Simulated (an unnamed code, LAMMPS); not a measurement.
# How settings change the result for amorphous Zn13Cd21Se12S22 (68 atoms), part 2 of 3

Aim: see how far forces, energy and pressure of amorphous Zn13Cd21Se12S22 (68 atoms) move when the settings change, and what each change costs. A setting counts as converged where the r.m.s. difference of forces stays under 1 % of the r.m.s. force.

unnamed code; Kohn-Sham DFT, PBE, PAW (set soft_2), plane waves.

The cell: 13 Zn, 21 Cd, 12 Se and 22 S. The quench rate of 100 K/ps is orders of magnitude faster than experiment. The network of bonds at the start is that of the classical potential that made the cell. Only the Γ point is sampled in the main run, in a cell whose shortest periodic width is 12 Å.

So far. Step 4 (Cutoff 500 eV): Forces differ from the reference by 0.23 meV/Å r.m.s., 0.051 % of their size, well within a tolerance of 1 %; the energy by -1.3 meV/atom.

**5. K-mesh 2×2×2**

A denser mesh tests the sampling of the Brillouin zone.

input.yaml

```yaml
crystal:
  lattice:
    - [11.9802, 0.0, 0.0]
    - [0.0, 11.9802, 0.0]
    - [0.0, 0.0, 11.9802]
  atoms:
    [... the 68 atom lines of step 3 ...]
kpoints:
  mp_grid: { grid: [2, 2, 2] }
hamiltonian:
  xc: pbe
scf:
  occupations: { method: fermi_dirac, width: 0.05 }
output:
  forces: true
  stress: true
  populations: true
  dos:
    method: { smearing: { sigma: 0.1 } }
    de: 0.1
    projected: { site_lists: { Cd: [Cd], S: [S], Se: [Se], Zn: [Zn] } }
  eigenvalues: true
```

Started as:

```
$ dft run input.yaml --threads 4 --pin off --max-ram 8192MiB --backend cpu --events-out ev --progress --plain --runs-dir out
```

Numbers of over 12 decimals in the logs are rounded to 6 here.

Log:

```text
[...]
Crystal: 68 atoms, lattice volume = 1719.461 Å³
Basis set: ecut = 420 eV, 33401 PW (Γ), exchange–correlation on 162×162×162 points (8 copies of the dense FFT grid, shifted against one another)
Bands: 540, of which v1, the nominal top of the filled ones, is band 450 counted from 1 (449 counted from 0)
Symmetry: 1 space group operations
[...]
k-points: 8
[...]
SCF iter   1: F=—  HF=-301985.462764 eV  |F-HF|=—  |Δ(HF+E_count)|=         —  Δρ=2.93e-3  dr2=3.76e-1  ethr=1.77e-3  ⟨swp⟩=6.0  Hψ=15339  notcnv=0  defer=104
[...]
SCF iter  13: F=—  HF=-301985.422024 eV  |F-HF|=—  |Δ(HF+E_count)|=   4.78e-8  Δρ=2.04e-6  dr2=1.29e-7  ethr=5.39e-11  ⟨swp⟩=2.0  Hψ=5083  notcnv=0  defer=579
SCF iter  14: F=-301985.422024 eV  HF=-301985.422024 eV  |F-HF|=3.52e-8  |Δ(HF+E_count)|=   1.02e-8  Δρ=1.11e-6  dr2=4.19e-8  ethr=1.11e-11  ⟨swp⟩=10.2  Hψ=17422  notcnv=0
SCF 1 converged in 14 iterations: F = -301985.422024 eV  dr2 = 4.19e-8
[...]
SCF converged after 14 iterations
Free energy (F): -301985.422024 eV
[...]
Internal energy: -301985.221334 eV  (E = F + TS)
E sigma→0 (E₀):  -301985.321679 eV
Entropy (-TS):   -0.200690 eV (-2.951 meV/atom)
Fermi energy:    7.106555 eV
[...]
Σ components = -301985.422024   (vs F -301985.422024, Δ=0.00e0)
--- Forces (eV/Å), atoms counted from 1 ---
  atom   1  Zn    -0.31209930     0.42991955     0.43474263
  atom   2  Zn     0.31229796    -0.26640577    -0.16220038
  atom   3  Zn    -0.65358466    -0.38595331    -0.06802895
  atom   4  Zn    -0.10266303     0.07390488    -0.15174742
[...]
atom  68  S      0.32679677     0.15499096     0.24767427
  max |Σ_I F_I| component: 4.39e-5 eV/Å
--- Stress (GPa, compression-positive) ---
        0.498170       0.471802      -0.530579
        0.471802      -0.954500      -0.546123
       -0.530579      -0.546123       0.708811
  P = ⅓ Tr σ = 0.0842 GPa (0.842 kbar)
--- Band table (eV; the first three rows and the last of 8) ---
[...]
--- Löwdin populations: 68 sites ---
  site symbol       q [e]
     0     Zn     10.7705
     1     Zn     10.7608
     2     Zn     10.9370
[...]
67      S      6.8159
  spilling = 0.008039 (of n_electrons = 900.000000)
```

The job ended after 3.8 min (4 threads of Intel Xeon 6975P-C (Granite Rapids), shared host; peak memory 6.8 GiB; 14 min of CPU time).

The program notes that it cut back its work space to fit the memory limit.

Forces differ from the reference by 60 meV/Å r.m.s., 13 % of their size, far over a tolerance of 1 %; the energy by +0.65 meV/atom and the pressure by -0.031 GPa. It took 3.8 min and 14 cycles; the reference's time can't be set against it, since the two runs asked for unlike analyses. This is the tighter run, so the reference isn't converged in this setting (nor is this run shown to be).

**6. Functional r2SCAN (500 eV)**

The meta-GGA r2SCAN uses the kinetic energy density as well as the density and its gradient. Besides, the cutoff goes from 420 to 500 eV.

This step: Kohn-Sham DFT, r2SCAN, PAW (set soft_2), plane waves (unnamed code).

input.yaml: that of step 5 with these lines changed.

```diff
@@ -8,5 +8,5 @@
 kpoints:
-  mp_grid: { grid: [2, 2, 2] }
+  mp_grid: { grid: [1, 1, 1] }
 hamiltonian:
-  xc: pbe
+  xc: r2scan
 scf:
```

Log:

```text
[...]
Crystal: 68 atoms, lattice volume = 1719.461 Å³
Basis set: ecut = 500 eV, 43723 PW (Γ), exchange–correlation on 360×360×360 points (64 copies of the dense FFT grid, shifted against one another)
Bands: 540, of which v1, the nominal top of the filled ones, is band 450 counted from 1 (449 counted from 0)
Symmetry: 1 space group operations
[...]
k-points: 1
[...]
SCF iter   1: F=—  HF=-302557.639352 eV  |F-HF|=—  |Δ(HF+E_count)|=         —  Δρ=1.06e-2  dr2=2.00e0  dr2_τ=3.59e-1  ethr=1.77e-3  ⟨swp⟩=6.0  Hψ=1917  notcnv=0  defer=18
[...]
SCF iter  13: F=—  HF=-302557.618241 eV  |F-HF|=—  |Δ(HF+E_count)|=   7.29e-8  Δρ=2.54e-6  dr2=1.59e-7  dr2_τ=3.00e-9  ethr=8.92e-11  ⟨swp⟩=2.0  Hψ=919  notcnv=0  defer=71
SCF iter  14: F=-302557.618240 eV  HF=-302557.618240 eV  |F-HF|=3.38e-8  |Δ(HF+E_count)|=   9.14e-9  Δρ=1.55e-6  dr2=4.75e-8  dr2_τ=8.22e-10  ethr=1.11e-11  ⟨swp⟩=11.0  Hψ=2611  notcnv=0
SCF 1 converged in 14 iterations: F = -302557.618240 eV  dr2 = 4.75e-8
[...]
SCF converged after 14 iterations
Free energy (F): -302557.618240 eV
[...]
Internal energy: -302557.467329 eV  (E = F + TS)
E sigma→0 (E₀):  -302557.542785 eV
Entropy (-TS):   -0.150911 eV (-2.219 meV/atom)
Fermi energy:    6.963044 eV
[...]
Σ components = -302557.618240   (vs F -302557.618240, Δ=0.00e0)
--- Forces (eV/Å), atoms counted from 1 ---
  atom   1  Zn    -0.36460630     0.40006328     0.49514657
  atom   2  Zn     0.31216287    -0.29249318    -0.11719816
  atom   3  Zn    -0.77311972    -0.49614060    -0.05278830
  atom   4  Zn    -0.14096058     0.10615400    -0.13752215
[...]
atom  68  S      0.39860495     0.20824994     0.30235391
  max |Σ_I F_I| component: 7.56e-5 eV/Å
--- Stress (GPa, compression-positive) ---
       -1.114457       0.501854      -0.645168
        0.501854      -2.503200      -0.614506
       -0.645168      -0.614506      -0.785116
  P = ⅓ Tr σ = -1.4676 GPa (-14.676 kbar)
--- Band table (eV) ---
[...]
--- Löwdin populations: 68 sites ---
  site symbol       q [e]
     0     Zn     10.7348
     1     Zn     10.7295
     2     Zn     10.8813
[...]
67      S      6.8464
  spilling = 0.007709 (of n_electrons = 900.000000)
```

It took 55 s on 4 threads; peak memory 5.3 GiB.

Forces differ from the reference by 81 meV/Å r.m.s., 18 % of their size; the pressure by -1.6 GPa. It took 55 s and 14 cycles; the reference's time can't be set against it, since the two runs asked for unlike analyses.

**7. Functional PBEsol**

PBEsol restores the gradient expansion of exchange for slowly varying densities and usually gives shorter bonds in solids than PBE.

This step: Kohn-Sham DFT, PBEsol, PAW (set soft_2), plane waves (unnamed code).

input.yaml: that of step 6 with these lines changed.

```diff
@@ -10,3 +10,3 @@
 hamiltonian:
-  xc: r2scan
+  xc: pbesol
 scf:
```

Log:

```text
[...]
Crystal: 68 atoms, lattice volume = 1719.461 Å³
Basis set: ecut = 420 eV, 33401 PW (Γ), exchange–correlation on 162×162×162 points (8 copies of the dense FFT grid, shifted against one another)
Bands: 540, of which v1, the nominal top of the filled ones, is band 450 counted from 1 (449 counted from 0)
Symmetry: 1 space group operations
[...]
k-points: 1
[...]
SCF iter   1: F=—  HF=-299092.749049 eV  |F-HF|=—  |Δ(HF+E_count)|=         —  Δρ=5.95e-3  dr2=1.43e0  ethr=1.77e-3  ⟨swp⟩=6.0  Hψ=1913  notcnv=0  defer=15
[...]
SCF iter  12: F=—  HF=-299092.516475 eV  |F-HF|=—  |Δ(HF+E_count)|=   1.40e-7  Δρ=3.37e-6  dr2=3.81e-7  ethr=1.47e-10  ⟨swp⟩=2.0  Hψ=634  notcnv=0  defer=74
SCF iter  13: F=-299092.516475 eV  HF=-299092.516475 eV  |F-HF|=6.93e-8  |Δ(HF+E_count)|=   5.71e-8  Δρ=1.50e-6  dr2=8.17e-8  ethr=1.11e-11  ⟨swp⟩=8.0  Hψ=2341  notcnv=0
SCF 1 converged in 13 iterations: F = -299092.516475 eV  dr2 = 8.17e-8
[...]
SCF converged after 13 iterations
Free energy (F): -299092.516475 eV
[...]
Internal energy: -299092.347075 eV  (E = F + TS)
E sigma→0 (E₀):  -299092.431775 eV
Entropy (-TS):   -0.169400 eV (-2.491 meV/atom)
Fermi energy:    6.936585 eV
[...]
Σ components = -299092.516475   (vs F -299092.516475, Δ=0.00e0)
--- Forces (eV/Å), atoms counted from 1 ---
  atom   1  Zn    -0.31566454     0.33030747     0.46659578
  atom   2  Zn     0.27757195    -0.26116825    -0.13219601
  atom   3  Zn    -0.66330372    -0.47562784    -0.04985036
  atom   4  Zn    -0.10153843     0.13501122    -0.14726742
[...]
atom  68  S      0.33398870     0.11803869     0.19362365
  max |Σ_I F_I| component: 6.12e-5 eV/Å
--- Stress (GPa, compression-positive) ---
       -2.392792       0.494766      -0.503472
        0.494766      -3.708632      -0.661465
       -0.503472      -0.661465      -2.099967
  P = ⅓ Tr σ = -2.7338 GPa (-27.338 kbar)
--- Band table (eV) ---
[...]
--- Löwdin populations: 68 sites ---
  site symbol       q [e]
     0     Zn     10.7797
     1     Zn     10.7756
     2     Zn     10.9383
[...]
67      S      6.7918
  spilling = 0.008315 (of n_electrons = 900.000000)
```

It took 24 s on 4 threads; peak memory 2.8 GiB.

Forces differ from the reference by 50 meV/Å r.m.s., 11 % of their size; the pressure by -2.8 GPa.

**8. Cutoff 350 eV**

A lower cutoff means fewer plane waves; the question is what that does to the forces. It goes from 420 to 350 eV.

This step: Kohn-Sham DFT, PBE, PAW (set soft_2), plane waves (unnamed code).

input.yaml, the sections that differ from step 7:

```yaml
hamiltonian:
  xc: pbe
output:
  forces: true
  stress: true
  populations: intrinsic
  dos:
    method: { smearing: { sigma: 0.08 } }
    de: 0.1
    projected: { site_lists: { Cd: [Cd], S: [S], Se: [Se], Zn: [Zn] } }
  eigenvalues: true
basis:
  ecutwfc: "350 eV"
# crystal, kpoints, scf: as in step 7
```

Log:

```text
Warning: basis.ecutwfc = 350 eV is below the records' recommended 420 eV, and the density's cutoff is lower with it unless basis.ecutrho_ratio is high enough to keep the records' density cutoff: compare with a run at a higher cutoff
[...]
Crystal: 68 atoms, lattice volume = 1719.461 Å³
Basis set: ecut = 350 eV, 25533 PW (Γ), exchange–correlation on 150×150×150 points (8 copies of the dense FFT grid, shifted against one another)
Bands: 540, of which v1, the nominal top of the filled ones, is band 450 counted from 1 (449 counted from 0)
Symmetry: 1 space group operations
[...]
k-points: 1
[...]
SCF iter   1: F=—  HF=-301985.314447 eV  |F-HF|=—  |Δ(HF+E_count)|=         —  Δρ=3.43e-3  dr2=5.90e-1  ethr=1.77e-3  ⟨swp⟩=6.0  Hψ=1908  notcnv=0  defer=8
[...]
SCF iter  12: F=—  HF=-301985.248680 eV  |F-HF|=—  |Δ(HF+E_count)|=   6.07e-8  Δρ=2.21e-6  dr2=1.44e-7  ethr=6.97e-11  ⟨swp⟩=2.0  Hψ=634  notcnv=0  defer=74
SCF iter  13: F=-301985.248680 eV  HF=-301985.248680 eV  |F-HF|=2.92e-8  |Δ(HF+E_count)|=   1.82e-8  Δρ=1.11e-6  dr2=3.48e-8  ethr=1.11e-11  ⟨swp⟩=9.0  Hψ=2033  notcnv=0
SCF 1 converged in 13 iterations: F = -301985.248680 eV  dr2 = 3.48e-8
[...]
SCF converged after 13 iterations
Free energy (F): -301985.248680 eV
[...]
Internal energy: -301985.081868 eV  (E = F + TS)
E sigma→0 (E₀):  -301985.165274 eV
Entropy (-TS):   -0.166812 eV (-2.453 meV/atom)
Fermi energy:    7.081224 eV
[...]
Σ components = -301985.248680   (vs F -301985.248680, Δ=0.00e0)
--- Forces (eV/Å), atoms counted from 1 ---
  atom   1  Zn    -0.30176837     0.37977897     0.43386874
  atom   2  Zn     0.26889018    -0.25433097    -0.16030413
  atom   3  Zn    -0.60875016    -0.44132940    -0.08237237
  atom   4  Zn    -0.07362916     0.10581709    -0.20787900
[...]
atom  68  S      0.32207102     0.14497465     0.20222021
  max |Σ_I F_I| component: 1.70e-5 eV/Å
--- Stress (GPa, compression-positive) ---
        0.477700       0.480175      -0.509285
        0.480175      -0.804427      -0.594527
       -0.509285      -0.594527       0.732203
  P = ⅓ Tr σ = 0.1352 GPa (1.352 kbar)
--- Band table (eV) ---
[...]
--- intrinsic populations: 68 sites ---
  site symbol       q [e]
     0     Zn     10.7940
     1     Zn     10.7864
     2     Zn     10.9609
[...]
67      S      6.9724
  spilling = 0.000000 (of n_electrons = 900.000000)
```

Elapsed: 19 s, on 4 threads; peak memory 2.3 GiB; 66 s of CPU time.

The program notes that the cutoff lies under the one recommended for these potentials.

Forces differ from the reference by 2.0 meV/Å r.m.s., 0.45 % of their size, within a tolerance of 1 %; the energy by +3.2 meV/atom and the pressure by +0.02 GPa.

**9. Dispersion D4**

Semilocal functionals miss long-range dispersion, so a term for it is added. Such a term doesn't depend on the density, so the levels stay.

This step: Kohn-Sham DFT, PBE+D4, PAW (set soft_2), plane waves (unnamed code).

input.yaml: that of step 8 with these lines changed.

```diff
@@ -11,2 +11,3 @@
   xc: pbe
+  dispersion: d4
 scf:
@@ -22,3 +23 @@
   eigenvalues: true
-basis:
-  ecutwfc: "350 eV"
```

Log:

```text
[...]
Crystal: 68 atoms, lattice volume = 1719.461 Å³
Basis set: ecut = 420 eV, 33401 PW (Γ), exchange–correlation on 162×162×162 points (8 copies of the dense FFT grid, shifted against one another)
Bands: 540, of which v1, the nominal top of the filled ones, is band 450 counted from 1 (449 counted from 0)
Symmetry: 1 space group operations
[...]
k-points: 1
[...]
SCF iter   1: F=—  HF=-302005.728422 eV  |F-HF|=—  |Δ(HF+E_count)|=         —  Δρ=3.42e-3  dr2=5.89e-1  ethr=1.77e-3  ⟨swp⟩=6.0  Hψ=1915  notcnv=0  defer=14
[...]
SCF iter  12: F=—  HF=-302005.669355 eV  |F-HF|=—  |Δ(HF+E_count)|=   7.63e-8  Δρ=2.40e-6  dr2=1.69e-7  ethr=8.18e-11  ⟨swp⟩=2.0  Hψ=634  notcnv=0  defer=74
SCF iter  13: F=-302005.669355 eV  HF=-302005.669355 eV  |F-HF|=3.65e-8  |Δ(HF+E_count)|=   2.10e-8  Δρ=1.23e-6  dr2=4.29e-8  ethr=1.11e-11  ⟨swp⟩=10.0  Hψ=2286  notcnv=0
SCF 1 converged in 13 iterations: F = -302005.669355 eV  dr2 = 4.29e-8
[...]
SCF converged after 13 iterations
Free energy (F): -302005.669355 eV
[...]
Internal energy: -302005.502547 eV  (E = F + TS)
E sigma→0 (E₀):  -302005.585951 eV
Entropy (-TS):   -0.166808 eV (-2.453 meV/atom)
Fermi energy:    7.080699 eV
[...]
Σ components = -302005.669355   (vs F -302005.669355, Δ=0.00e0)
--- Forces (eV/Å), atoms counted from 1 ---
  atom   1  Zn    -0.30430239     0.39128927     0.44091318
  atom   2  Zn     0.27665603    -0.25536711    -0.16104439
  atom   3  Zn    -0.61827680    -0.44767858    -0.07011589
  atom   4  Zn    -0.07183952     0.11027390    -0.19885683
[...]
atom  68  S      0.33656473     0.13007325     0.22160785
  max |Σ_I F_I| component: 3.68e-5 eV/Å
--- Stress (GPa, compression-positive) ---
       -1.515169       0.479759      -0.516071
        0.479759      -2.808496      -0.582859
       -0.516071      -0.582859      -1.278770
  P = ⅓ Tr σ = -1.8675 GPa (-18.675 kbar)
--- Band table (eV) ---
[...]
--- intrinsic populations: 68 sites ---
  site symbol       q [e]
     0     Zn     10.7940
     1     Zn     10.7864
     2     Zn     10.9609
[...]
67      S      6.9724
  spilling = 0.000000 (of n_electrons = 900.000000)
```

Run time: 26 s. Hardware: 4 threads; peak memory 2.8 GiB.

Forces differ from the reference by 8.6 meV/Å r.m.s., 1.9 % of their size; the pressure by -2.0 GPa.

**10. Changed: crystal.symmetry.detect = false**

Changed here: crystal.symmetry.detect = false.

This step: Kohn-Sham DFT, PBE, PAW (set soft_2), plane waves (unnamed code).

input.yaml: that of step 9 with these lines changed.

```diff
@@ -7,2 +7,3 @@
     [... the 68 atom lines of step 3 ...]
+  symmetry: { detect: false }
 kpoints:
@@ -11,3 +12,2 @@
   xc: pbe
-  dispersion: d4
 scf:
@@ -17,3 +17,3 @@
   stress: true
-  populations: intrinsic
+  populations: true
   dos:
```

Log:

```text
[...]
Crystal: 68 atoms, lattice volume = 1719.461 Å³
Basis set: ecut = 420 eV, 33401 PW (Γ), exchange–correlation on 162×162×162 points (8 copies of the dense FFT grid, shifted against one another)
Bands: 540, of which v1, the nominal top of the filled ones, is band 450 counted from 1 (449 counted from 0)
Symmetry: 1 space group operations
k-points: 1
[...]
SCF iter   1: F=—  HF=-301985.524961 eV  |F-HF|=—  |Δ(HF+E_count)|=         —  Δρ=3.42e-3  dr2=5.89e-1  ethr=1.77e-3  ⟨swp⟩=6.0  Hψ=1915  notcnv=0  defer=14
[...]
SCF iter  12: F=—  HF=-301985.465894 eV  |F-HF|=—  |Δ(HF+E_count)|=   7.63e-8  Δρ=2.40e-6  dr2=1.69e-7  ethr=8.18e-11  ⟨swp⟩=2.0  Hψ=634  notcnv=0  defer=74
SCF iter  13: F=-301985.465894 eV  HF=-301985.465894 eV  |F-HF|=3.64e-8  |Δ(HF+E_count)|=   2.10e-8  Δρ=1.23e-6  dr2=4.29e-8  ethr=1.11e-11  ⟨swp⟩=10.0  Hψ=2286  notcnv=0
SCF 1 converged in 13 iterations: F = -301985.465894 eV  dr2 = 4.29e-8
[...]
SCF converged after 13 iterations
Free energy (F): -301985.465894 eV
[...]
Internal energy: -301985.299086 eV  (E = F + TS)
E sigma→0 (E₀):  -301985.382490 eV
Entropy (-TS):   -0.166808 eV (-2.453 meV/atom)
Fermi energy:    7.080699 eV
[...]
Σ components = -301985.465894   (vs F -301985.465894, Δ=0.00e0)
--- Forces (eV/Å), atoms counted from 1 ---
  atom   1  Zn    -0.30298786     0.38158806     0.43687609
  atom   2  Zn     0.27112441    -0.25588479    -0.15845917
  atom   3  Zn    -0.61630763    -0.44169856    -0.08005962
  atom   4  Zn    -0.07641516     0.10745182    -0.20622391
[...]
atom  68  S      0.32448408     0.14699782     0.20612853
  max |Σ_I F_I| component: 3.68e-5 eV/Å
--- Stress (GPa, compression-positive) ---
        0.459156       0.481906      -0.510640
        0.481906      -0.826274      -0.594122
       -0.510640      -0.594122       0.712496
  P = ⅓ Tr σ = 0.1151 GPa (1.151 kbar)
--- Band table (eV) ---
[...]
--- Löwdin populations: 68 sites ---
  site symbol       q [e]
     0     Zn     10.7709
     1     Zn     10.7663
     2     Zn     10.9288
[...]
67      S      6.8094
  spilling = 0.008001 (of n_electrons = 900.000000)
```

Run time: 23 s. Hardware: 4 threads; peak memory 2.8 GiB; 85 s of CPU time.

Forces differ from the reference by 0.001 meV/Å r.m.s., 2.0e-4 % of their size.

**11. All settings compared**

Each row is set against the plane-wave reference (Kohn-Sham DFT, PBE, PAW (set soft_2), plane waves; r.m.s. force component 0.449 eV/Å). Energies are set beside the reference only for runs with its functional, potentials and electron count. The program adds a Pulay correction for the finite basis to its stress, so pressure follows the cutoff otherwise than in a code without one. Times are for 4 threads of Intel Xeon 6975P-C (Granite Rapids), shared host. The reference's time includes ELF and grids, which some other runs skip.

```csv
run,"Δ force, r.m.s. (meV/Å)",share of r.m.s. force (%),Δ energy (meV/atom),Δ pressure (GPa),cycles,time,host memory (GiB)
reference,-,-,-,-,13,23 s,2.8
cutoff 500 eV,0.227,0.0506,-1.25,-0.0037,13,29 s,3.5
k-mesh 2×2×2,60.0,13.3,0.645,-0.031,14,3.8 min,6.8
functional r2SCAN (500 eV),80.8,18.0,-,-1.58,14,55 s,5.3
functional PBEsol,49.6,11.0,-,-2.85,13,24 s,2.8
cutoff 350 eV,2.04,0.453,3.19,0.02,13,19 s,2.3
dispersion D4,8.57,1.91,-,-1.98,13,26 s,2.8
crystal.symmetry.detect = false,0.001,2.0e-4,-,0,13,23 s,2.8
```

(Continued in part 3 of 3.)

[Logs are printed without paths, hosts, clocks, repeated set-up lines and the standing remarks that a program may print on its own settings, such as how far it seeks lower states.]

[Hosts, paths, dates, database ids (printed as entryN), source tags and the programs' standing remarks are cut or masked in the printed files.]
